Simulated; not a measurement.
# Cr(110) / 3 layers Fe(110) / Cr(110): conductance against the length of the lead

Aim: how far does the length of the lead move the conductance of Cr(110) / 3 layers Fe(110) / Cr(110), and what does each rung cost?

Main program and level: unnamed code; plane-wave DFT, PBE, PAW files, collinear spin; ballistic transport by layer matching (Landauer), zero bias.

## 1. Set-up

The cell holds 10 atoms: 7 Cr and 3 Fe. Its edges and angles: a = 2.498 Å, b = 2.498 Å, c = 20.282 Å, α = 90.0°, β = 90.0°, γ = 109.5°. It derives from Cr and Fe. Regions: lead, 7 atoms (7 Cr); films, 3 atoms (3 Fe). The structure is stacked along c, and the current runs across the ab planes.

## 2. Rung 2

This rung of a ladder sets the length of the lead to 7 layers, coarser than advised. Energies from -0.27 to 0.27 eV in steps of 0.036 eV cover the slope of the Fermi function at 300 K, so the program can form a conductance.

input.yaml reads:

```yaml
crystal:
  lattice:
    - [1.44195, -2.0392252463, 0.0]
    - [1.44195, 2.0392252463, 0.0]
    - [0.0, 0.0, 20.2821863037]
  atoms:
    - { symbol: Cr, position: [0.0, 0.0, 0.050271337] }
    - { symbol: Cr, position: [0.5, 0.5, 0.1508140111] }
    - { symbol: Cr, position: [0.0, 0.0, 0.2513566851] }
    - { symbol: Fe, position: [0.5, 0.5, 0.3509949024], spin: 3.0 }
    - { symbol: Fe, position: [0.0, 0.0, 0.449728663], spin: 3.0 }
    - { symbol: Fe, position: [0.5, 0.5, 0.5484624236], spin: 3.0 }
    - { symbol: Cr, position: [0.0, 0.0, 0.6481006409] }
    - { symbol: Cr, position: [0.5, 0.5, 0.7486433149] }
    - { symbol: Cr, position: [0.0, 0.0, 0.8491859889] }
    - { symbol: Cr, position: [0.5, 0.5, 0.949728663] }
magnetization:
  spin_polarized: true
kpoints:
  mp_grid: { grid: [13, 13, 2] }
hamiltonian:
  xc: pbe
scf:
  occupations: { method: fermi_dirac, width: 0.1 }
output:
  transmission:
    leads: [[0, 1]]
    kmesh: [20, 20]
    e_range: [-0.27, 0.27]
    de: 0.036
```

On the command line:

```bash
> dft run input.yaml --threads 4 --pin off --max-ram 8192MiB --backend cpu --events-out ev --progress --plain --runs-dir out
```

Numbers of over 12 decimals in the logs are rounded to 6 here.

Log:

```text
Engine: dft, aarch64-unknown-linux-gnu
Pseudopotentials: kind: paw
Pseudopotential: Cr, paw, valence charge 14, recommended cutoff 420 eV (normal), Cr.paw
Pseudopotential: Fe, paw, valence charge 16, recommended cutoff 420 eV (normal), Fe.paw
Functional definition: PBE
  parameter kappa = 0.804
  parameter beta = 0.066725
  exchange = pbe_x(kappa = kappa, mu = beta*pi^2/3)
  correlation = pbe_c(beta = beta)
Crystal: 10 atoms, lattice volume = 119.278 Å³
Basis set: ecut = 420 eV, 2313 PW (Γ)
Bands: 93, of which v1, the nominal top of the filled ones, is band 73 counted from 1 (72 counted from 0)
Symmetry: 8 space group operations
Space group: Cmmm (ITA 65), of the structure as read, at distance tolerance 4.9e-5 Å
Magnetic group: BNS 65.481 (UNI 579), of the structure as read, at distance tolerance 4.9e-5 Å
k-points: 98 of 338
Non-local potential: Cr, projectors of the file, l = 0: 3, l = 1: 2, l = 2: 3, l = 3: 1
Non-local potential: Fe, projectors of the file, l = 0: 3, l = 1: 2, l = 2: 3, l = 3: 1
PAW form: soft (Blöchl's): semilocal exchange-correlation on the pseudo side does not see the compensation charge
PAW one-centre angular grid: Cr, 590 points (default); XC on 64 Gauss nodes
PAW one-centre angular grid: Fe, 590 points (default); XC on 64 Gauss nodes
Initial density: superposition of atomic densities (chi_scale 0.1, normalization cell)
Starting moments: Σ|m| = 9 μB on 3 of 10 sites
Initial wavefunctions: pseudopotential atomic-orbital guess
Functional: x = pbe(κ = 0.804, μ = 0.219515), c = pbe(β = 0.066725)
SCF iter   1: F=—  HF=-37100.916725 eV  |F-HF|=—  |Δ(HF+E_count)|=         —  Δρ=1.18e-1 (↑1.18e-1 ↓1.09e-1)  dr2=5.12e1  dr2_m=1.29e0  M=6.381 μB ∫|m|=6.890 μB  β_m=0.30  ethr=3.10e-3  ⟨swp⟩=4.2  Hψ=52273  notcnv=0
Mixer restart at iter 1: flushing history
preconditioner: auto → Kerker (q_TF=auto, 2.822 Å⁻¹)  [metal: Δε(μ)=0.001 eV  Ē_g=4.620 eV  σ=0.100 eV  W_gap=0.00  n_scr=38 (ndim 8)  ℏωp=27.6 eV  f_vac=0.000  D(μ)=5.33/eV (n_scr^D=46)]
spin=Collinear: Kerker preconditioning applied to the charge; magnetization (m = ρ↑ − ρ↓) channel mixes plain (no charge-response kernel on spin).
SCF iter   2: F=—  HF=-37088.475791 eV  |F-HF|=—  |Δ(HF+E_count)|=    1.24e1  Δρ=6.20e-2 (↑6.20e-2 ↓5.96e-2)  dr2=1.83e1  dr2_m=4.49e-1  M=6.464 μB ∫|m|=7.104 μB  β_m=0.45  ethr=3.10e-3  ⟨swp⟩=2.9  Hψ=38642  notcnv=0  defer=57
SCF iter   3: F=—  HF=-37085.254839 eV  |F-HF|=—  |Δ(HF+E_count)|=    3.22e0  Δρ=1.69e-2 (↑1.56e-2 ↓1.69e-2)  dr2=3.03e0  dr2_m=5.10e-2  M=6.357 μB ∫|m|=7.238 μB  β_m=0.65  ethr=3.10e-3  ⟨swp⟩=3.2  Hψ=44929  notcnv=0  defer=43
SCF iter   4: F=—  HF=-37085.589569 eV  |F-HF|=—  |Δ(HF+E_count)|=   3.35e-1  Δρ=1.46e-2 (↑1.46e-2 ↓7.07e-3)  dr2=3.37e0  dr2_m=1.88e-2  M=6.366 μB ∫|m|=7.396 μB  β_m=0.55  ethr=2.08e-3  ⟨swp⟩=2.6  Hψ=30191  notcnv=0  defer=1
SCF iter   5: F=—  HF=-37085.522091 eV  |F-HF|=—  |Δ(HF+E_count)|=   6.75e-2  Δρ=4.01e-3 (↑4.01e-3 ↓2.41e-3)  dr2=1.16e0  dr2_m=3.73e-3  M=6.290 μB ∫|m|=7.377 μB  β_m=0.67  ethr=2.08e-3  ⟨swp⟩=3.0  Hψ=24627  notcnv=0  defer=1
SCF iter   6: F=—  HF=-37085.534079 eV  |F-HF|=—  |Δ(HF+E_count)|=   1.20e-2  Δρ=4.32e-3 (↑3.48e-3 ↓4.32e-3)  dr2=1.45e-1  dr2_m=1.51e-3  M=6.265 μB ∫|m|=7.497 μB  β_m=0.83  ethr=7.98e-4  ⟨swp⟩=2.7  Hψ=26333  notcnv=0
SCF iter   7: F=—  HF=-37085.534790 eV  |F-HF|=—  |Δ(HF+E_count)|=   7.11e-4  Δρ=1.85e-3 (↑1.85e-3 ↓1.72e-3)  dr2=4.40e-2  dr2_m=4.21e-4  M=6.257 μB ∫|m|=7.490 μB  β_m=0.82  ethr=9.93e-5  ⟨swp⟩=2.5  Hψ=28811  notcnv=0
SCF iter   8: F=—  HF=-37085.534496 eV  |F-HF|=—  |Δ(HF+E_count)|=   2.93e-4  Δρ=1.38e-3 (↑1.38e-3 ↓1.05e-3)  dr2=1.60e-2  dr2_m=1.44e-4  M=6.262 μB ∫|m|=7.495 μB  β_m=0.67  ethr=3.01e-5  ⟨swp⟩=2.2  Hψ=26057  notcnv=0
SCF iter   9: F=—  HF=-37085.534178 eV  |F-HF|=—  |Δ(HF+E_count)|=   3.18e-4  Δρ=4.73e-4 (↑4.73e-4 ↓3.64e-4)  dr2=1.10e-3  dr2_m=1.07e-4  M=6.267 μB ∫|m|=7.503 μB  β_m=0.84  ethr=1.10e-5  ⟨swp⟩=2.1  Hψ=25220  notcnv=0
[...]
SCF iter  11: F=—  HF=-37085.534168 eV  |F-HF|=—  |Δ(HF+E_count)|=   2.18e-5  Δρ=1.18e-4 (↑1.18e-4 ↓6.92e-5)  dr2=3.60e-5  dr2_m=1.11e-6  M=6.268 μB ∫|m|=7.512 μB  β_m=0.56  ethr=2.95e-7  ⟨swp⟩=2.1  Hψ=29488  notcnv=0
SCF iter  12: F=—  HF=-37085.534164 eV  |F-HF|=—  |Δ(HF+E_count)|=   4.40e-6  Δρ=2.91e-5 (↑2.33e-5 ↓2.91e-5)  dr2=1.54e-6  dr2_m=4.35e-7  M=6.268 μB ∫|m|=7.513 μB  β_m=0.78  ethr=2.47e-8  ⟨swp⟩=2.0  Hψ=24691  notcnv=0
SCF iter  13: F=—  HF=-37085.534164 eV  |F-HF|=—  |Δ(HF+E_count)|=   7.16e-7  Δρ=1.79e-5 (↑1.79e-5 ↓1.15e-5)  dr2=6.08e-6  dr2_m=3.07e-8  M=6.268 μB ∫|m|=7.513 μB  β_m=0.78  ethr=1.06e-9  ⟨swp⟩=2.1  Hψ=27395  notcnv=0
SCF iter  14: F=—  HF=-37085.534164 eV  |F-HF|=—  |Δ(HF+E_count)|=   3.50e-8  Δρ=1.07e-5 (↑1.07e-5 ↓9.40e-6)  dr2=6.30e-7  dr2_m=7.76e-9  M=6.268 μB ∫|m|=7.514 μB  β_m=0.62  ethr=1.06e-9  ⟨swp⟩=2.0  Hψ=24398  notcnv=0
SCF iter  15: F=—  HF=-37085.534164 eV  |F-HF|=—  |Δ(HF+E_count)|=   2.65e-8  Δρ=4.74e-6 (↑4.74e-6 ↓1.85e-6)  dr2=5.37e-8  dr2_m=7.47e-9  M=6.268 μB ∫|m|=7.514 μB  β_m=0.62  ethr=4.31e-10  ⟨swp⟩=2.0  Hψ=24104  notcnv=0
SCF iter  16: F=—  HF=-37085.534164 eV  |F-HF|=—  |Δ(HF+E_count)|=   5.36e-9  Δρ=3.55e-6 (↑3.55e-6 ↓3.55e-6)  dr2=1.84e-7  dr2_m=5.74e-10  M=6.268 μB ∫|m|=7.514 μB  β_m=0.70  ethr=3.68e-11  ⟨swp⟩=2.0  Hψ=23981  notcnv=0
SCF iter  17: F=—  HF=-37085.534164 eV  |F-HF|=—  |Δ(HF+E_count)|=   2.58e-9  Δρ=2.40e-6 (↑2.40e-6 ↓2.01e-6)  dr2=1.61e-7  dr2_m=2.22e-10  M=6.268 μB ∫|m|=7.514 μB  β_m=0.66  ethr=3.68e-11  ⟨swp⟩=1.7  Hψ=19938  notcnv=0
iter 18 met the thresholds in force, and the SCF goes on: an eigenvalue changes by 0.90 meV, over its tolerance of 0.50 meV (output.eigenvalues, Limitations)
SCF iter  18: F=-37085.534164 eV  HF=-37085.534164 eV  |F-HF|=1.74e-8  |Δ(HF+E_count)|=   1.51e-9  Δρ=1.25e-6 (↑1.03e-6 ↓1.25e-6)  dr2=1.75e-8  dr2_m=2.73e-11  M=6.268 μB ∫|m|=7.514 μB  β_m=0.60  ethr=3.68e-11  ⟨swp⟩=1.8  Hψ=39538  notcnv=0
SCF iter  19: F=-37085.534164 eV  HF=-37085.534164 eV  |F-HF|=1.88e-9  |Δ(HF+E_count)|=  4.07e-10  Δρ=5.29e-7 (↑4.10e-7 ↓5.29e-7)  dr2=1.94e-9  dr2_m=1.78e-11  M=6.268 μB ∫|m|=7.514 μB  ethr=1.20e-11  ⟨swp⟩=1.0  Hψ=37376  notcnv=0
SCF 1 converged in 19 iterations: F = -37085.534164 eV  dr2 = 1.94e-9
  greatest PAW one-centre occupation: 1.002 electrons in one spin orbital (limit 2), on the Fe atom at site 4 (counted from 0), in its partial waves of l = 1
the search or the solves at the SCF's close seem to have found levels that the self-consistency loop had missed (the run counts 8). By its estimate they hold 2.65e-9 electrons. The energies and the density leave them out; if the run goes on with those levels, later outputs use occupations computed again with them
transmission: 579 of 5772 steps passed
transmission: 1155 of 5772 steps passed
[...]
transmission: 5772 of 5772 steps passed
SCF converged after 19 iterations
an eigenvalue changed by more than its tolerance at an iteration that met the thresholds in force, so the SCF went on 1 time: the last check found none over its tolerance
Magnetization: 6.2676 μB (76.1338 up, 69.8662 down)
Absolute magnetization: 7.5183 μB (∫|ρ↑−ρ↓|, with the PAW one-centre terms)
Spin contamination: 0.6442 ħ² per cell (⟨S²⟩ above its minimum at these occupations)
Per-site moments (μB) at R_I (Å): [(-0.00354798, 1.030231), (0.029364, 1.030231), (-0.170369, 1.024062), (2.179362, 1.017912), (2.406391, 1.017912), (2.179362, 1.017912), (-0.170369, 1.024062), (0.029364, 1.030231), (-0.00354798, 1.030231), (-0.00433615, 1.030231)]
Free energy (F): -37085.534164 eV
Harris-Foulkes:  -37085.534164 eV  (|F-HF|=1.88e-9)
Internal energy: -37085.283642 eV  (E = F + TS)
E sigma→0 (E₀):  -37085.408903 eV
Entropy (-TS):   -0.250522 eV (-25.052 meV/atom)
Fermi energy:    18.404149 eV
--- Per-component energies (eV) ---
  E_band       = -1756.526108
  E_kinetic    = 3445.227595
  E_local      = -15996.804218  (includes V_loc(G=0)·N_el)
  E_nonlocal   = 1202.228991
  E_hartree    = 6931.364931
  E_xc         = -1332.002846
  E_vxc        = -1703.438956  (∫ρ·V_xc dr)
  E_paw        = -12459.811361  (= ΣΔE_a)
  E_vpaw       = -2566.471773  (= ΣTr[D̂ρ^β])
  E_aug_tail   = 0.005181  (compensation charges beyond the density's cutoff)
  E_ewald      = -18875.491915
  E_smearing   = -0.250522  (= −TS)
  E_closure    = -0.000000  (closes the sum)
  Σ components = -37085.534164   (vs F -37085.534164, Δ=0.00e0)
--- Band table (eV; the first three rows and the last of 196) ---
  k-point 0 ↑: bands = [... 69 lower, 17.3312, 17.3571, 17.4413, 17.4882, 17.5570, 17.5891, 17.6243, 17.9299, ... 16 higher]
  k-point 1 ↑: bands = [... 69 lower, 17.3325, 17.4027, 17.4399, 17.4878, 17.5303, 17.6362, 17.6920, 17.7143, ... 16 higher]
  k-point 2 ↑: bands = [... 69 lower, 17.2634, 17.3415, 17.3482, 17.4652, 17.4704, 17.6294, 17.6688, 17.7984, ... 16 higher]
  k-point 97 ↓: bands = [... 69 lower, 19.0026, 19.3154, 19.4186, 19.4304, 19.5722, 19.5782, 19.7130, 20.3588, ... 16 higher]
--- Transmission ---
  basis      : 51 plane waves across, 26 finite elements along
  points     : 111, standing for a mesh of 20 x 20
  filling    : by the input's occupations and mesh, since the crystals that have channels conduct as metals do. If one of these is a semiconductor, that mesh has misplaced its level
  energies   : 16 from -0.270000 to 0.270000 eV about the Fermi level, 0.036000 eV apart; the leads are filled to 0.000000 eV, and channels, transmission and decay are at 0.018000 eV
  crystal 0  : Cr1, at the sites [0, 1], period 2.0392 Å, over 14.27 Å; its Hamiltonian steps by up to 3.7 meV
    offset         : up to 0.0000 Å between an atom of the period and one for which it stands
    filled         : 20.9 meV under the level at which it is neutral
    channels       : 9.250000e-1 up, 9.250000e-1 down
    conductance    : 1.1293e15 S/m² at 300 K; may be off by some 0.0 % by where its bands' edges are placed, 12.8 % from the k-mesh, 3.6 % from the distance to neutral
    slowest decay  : 0.0671 /Å at (0.4500, 0.1000)
  junction   : crystal 0 to crystal 0, -0.70 to 17.54 Å
    transmission   : 2.627957e-1 up, 5.913094e-1 down
    conductance    : 5.5377e14 S/m² at 300 K (5.4508e14 on every other point, 5.5321e14 on every other energy)
    error estimate : 0.1 % from the energy spacing and 0.1 % from band edges of the leads and from resonances (wavevectors taken as independent; lower de), 13.3 % from the k-mesh, 1.2 % from the steps of its leads' Hamiltonians or their offsets (lay more layers), 2.4 % from the distance to neutral
    resistance     : 6.8043e-4 Ω µm² beyond half of each lead's own
```

It took 4.6 min on 4 threads of Arm Neoverse N1, shared host; peak memory 1.7 GiB; 17 min of CPU time.

The run finished; it serves as a test, and its numbers are not taken as the result.

## 3. Rung 3

This rung of a ladder sets the length of the lead to 9 layers.

System of this step: Cr(110) / 3 layers Fe(110) / Cr(110). The cell holds 12 atoms: 9 Cr and 3 Fe. Its edges and angles: a = 2.498 Å, b = 2.498 Å, c = 24.361 Å, α = 90.0°, β = 90.0°, γ = 109.5°. It derives from Cr and Fe. Regions: lead, 9 atoms (9 Cr); films, 3 atoms (3 Fe). The structure is stacked along c, and the current runs across the ab planes.

input.yaml reads:

```yaml
crystal:
  lattice:
    - [1.44195, -2.0392252463, 0.0]
    - [1.44195, 2.0392252463, 0.0]
    - [0.0, 0.0, 24.3606367962]
  atoms:
    - { symbol: Cr, position: [0.0, 0.0, 0.0418549249] }
    - { symbol: Cr, position: [0.5, 0.5, 0.1255647746] }
    - { symbol: Cr, position: [0.0, 0.0, 0.2092746244] }
    - { symbol: Cr, position: [0.5, 0.5, 0.2929844742] }
    - { symbol: Fe, position: [0.0, 0.0, 0.3759412911], spin: 3.0 }
    - { symbol: Fe, position: [0.5, 0.5, 0.4581450751], spin: 3.0 }
    - { symbol: Fe, position: [0.0, 0.0, 0.5403488592], spin: 3.0 }
    - { symbol: Cr, position: [0.5, 0.5, 0.6233056761] }
    - { symbol: Cr, position: [0.0, 0.0, 0.7070155258] }
    - { symbol: Cr, position: [0.5, 0.5, 0.7907253756] }
    - { symbol: Cr, position: [0.0, 0.0, 0.8744352254] }
    - { symbol: Cr, position: [0.5, 0.5, 0.9581450751] }
magnetization:
  spin_polarized: true
kpoints:
  mp_grid: { grid: [13, 13, 1] }
hamiltonian:
  xc: pbe
scf:
  occupations: { method: fermi_dirac, width: 0.1 }
output:
  transmission:
    leads: [[0, 1]]
    kmesh: [20, 20]
    e_range: [-0.27, 0.27]
    de: 0.036
```

Log:

```text
[...]
Crystal: 12 atoms, lattice volume = 143.263 Å³
Basis set: ecut = 420 eV, 2795 PW (Γ)
Bands: 110, of which v1, the nominal top of the filled ones, is band 87 counted from 1 (86 counted from 0)
Symmetry: 8 space group operations
[...]
k-points: 49 of 169
[...]
Starting moments: Σ|m| = 9 μB on 3 of 12 sites
[...]
SCF iter   1: F=—  HF=-43861.039160 eV  |F-HF|=—  |Δ(HF+E_count)|=         —  Δρ=1.19e-1 (↑1.19e-1 ↓1.11e-1)  dr2=6.32e1  dr2_m=1.30e0  M=6.355 μB ∫|m|=6.882 μB  β_m=0.30  ethr=3.10e-3  ⟨swp⟩=4.3  Hψ=31305  notcnv=0
[...]
SCF iter  22: F=-43841.008646 eV  HF=-43841.008646 eV  |F-HF|=5.27e-8  |Δ(HF+E_count)|=  6.18e-10  Δρ=1.55e-6 (↑1.39e-6 ↓1.55e-6)  dr2=5.31e-8  dr2_m=7.12e-11  M=6.251 μB ∫|m|=7.544 μB  ethr=5.20e-12  ⟨swp⟩=1.0  Hψ=26246  notcnv=0
SCF 1 converged in 22 iterations: F = -43841.008646 eV  dr2 = 5.31e-8
[...]
transmission: 689 of 6882 steps passed
transmission: 1379 of 6882 steps passed
[...]
transmission: 6882 of 6882 steps passed
SCF converged after 22 iterations
[...]
Magnetization: 6.2509 μB (90.1254 up, 83.8746 down)
Absolute magnetization: 7.5473 μB (∫|ρ↑−ρ↓|, with the PAW one-centre terms)
[...]
Per-site moments (μB) at R_I (Å): [(-0.00464231, 1.030231), (-0.00807216, 1.030231), (0.030129, 1.030231), (-0.175064, 1.024062), (2.178534, 1.017912), (2.407825, 1.017912), (2.178534, 1.017912), (-0.175064, 1.024062), (0.030129, 1.030231), (-0.00807216, 1.030231), (-0.00464231, 1.030231), (0.00503452, 1.030231)]
Free energy (F): -43841.008646 eV
[...]
Internal energy: -43840.714492 eV  (E = F + TS)
E sigma→0 (E₀):  -43840.861569 eV
Entropy (-TS):   -0.294154 eV (-24.513 meV/atom)
Fermi energy:    18.431001 eV
[...]
--- Band table (eV; the first three rows and the last of 98) ---
  k-point 0 ↑: bands = [... 83 lower, 17.4319, 17.5088, 17.5379, 17.5487, 17.6136, 17.6334, 17.6745, 17.8919, ... 19 higher]
  k-point 1 ↑: bands = [... 83 lower, 17.3892, 17.4371, 17.4389, 17.5160, 17.5272, 17.6662, 17.7034, 17.8756, ... 19 higher]
  k-point 2 ↑: bands = [... 83 lower, 17.2465, 17.2777, 17.3696, 17.3977, 17.4378, 17.5754, 17.6097, 17.7515, ... 19 higher]
  k-point 48 ↓: bands = [... 83 lower, 19.1308, 19.2068, 19.3206, 19.4152, 19.4401, 19.4973, 19.7071, 19.9400, ... 19 higher]
--- Transmission ---
  basis      : 51 plane waves across, 31 finite elements along
  points     : 111, standing for a mesh of 20 x 20
[...]
filled         : 26.0 meV under the level at which it is neutral
    channels       : 9.350000e-1 up, 9.050000e-1 down
[...]
slowest decay  : 0.0611 /Å at (0.4500, 0.1000)
  junction   : crystal 0 to crystal 0, -0.70 to 21.62 Å
    transmission   : 2.591200e-1 up, 5.871953e-1 down
[...]
resistance     : 6.6725e-4 Ω µm² beyond half of each lead's own
```

It took 4.6 min on 4 threads; peak memory 1.5 GiB; 17 min of CPU time.

This step gave:

| Property | Result |
| --- | --- |
| free energy | -43841.0086 eV |
| energy at zero smearing | -43840.8616 eV |
| Fermi energy | 18.43 eV |
| magnetization | 6.251 μB |
| absolute magnetization | 7.547 μB |
| cell area | 5.881 Å² |
| step of the lead's potential | 2.2 meV |
| ballistic conductance of the lead | 1.12e15 S/m² |
| estimated errors of the lead's conductance | 0.1, 12.9, 4.5 % (band edges, k-mesh, distance from neutral) |
| lead conductance per cell | 0.8490 G₀ |
| conductance of the junction | 5.52e14 S/m² |
| junction conductance per cell | 0.4188 G₀ |
| estimated errors of the junction's conductance | 0.1, 0.4, 13.4, 0.7, 3 % (energy step, band edges, k-mesh, leads' steps, distance from neutral) |
| area resistance that the stack adds (contact term taken off, spin by spin) | 0.6673 fΩ m² |

Per spin. Transmission, zone mean against energy, zero at the Fermi level:

| energy (eV) | T up | T down |
| --- | --- | --- |
| -0.270 | 0.326 | 0.586 |
| -0.234 | 0.323 | 0.583 |
| -0.198 | 0.285 | 0.559 |
| -0.162 | 0.264 | 0.541 |
| -0.126 | 0.258 | 0.536 |
| -0.090 | 0.248 | 0.555 |
| -0.054 | 0.231 | 0.569 |
| -0.018 | 0.231 | 0.572 |
| 0.018 | 0.259 | 0.587 |
| 0.054 | 0.274 | 0.627 |
| 0.090 | 0.281 | 0.646 |
| 0.126 | 0.287 | 0.660 |
| 0.162 | 0.279 | 0.673 |
| 0.198 | 0.300 | 0.701 |
| 0.234 | 0.287 | 0.720 |
| 0.270 | 0.302 | 0.764 |

The lead's potential steps by 2.2 meV from period to period, small in itself. The program estimates the junction's conductance to 13 % from the k-mesh, 3 % from the leads' distance from neutral and 0.7 % from their steps.

(Continued in part 2 of 2.)

[Logs are printed without paths, hosts, clocks, repeated set-up lines and the standing remarks that a program may print on its own settings, such as how far it seeks lower states.]

[Hosts, paths, dates, database ids (printed as entryN), source tags and the programs' standing remarks are cut or masked in the printed files.]
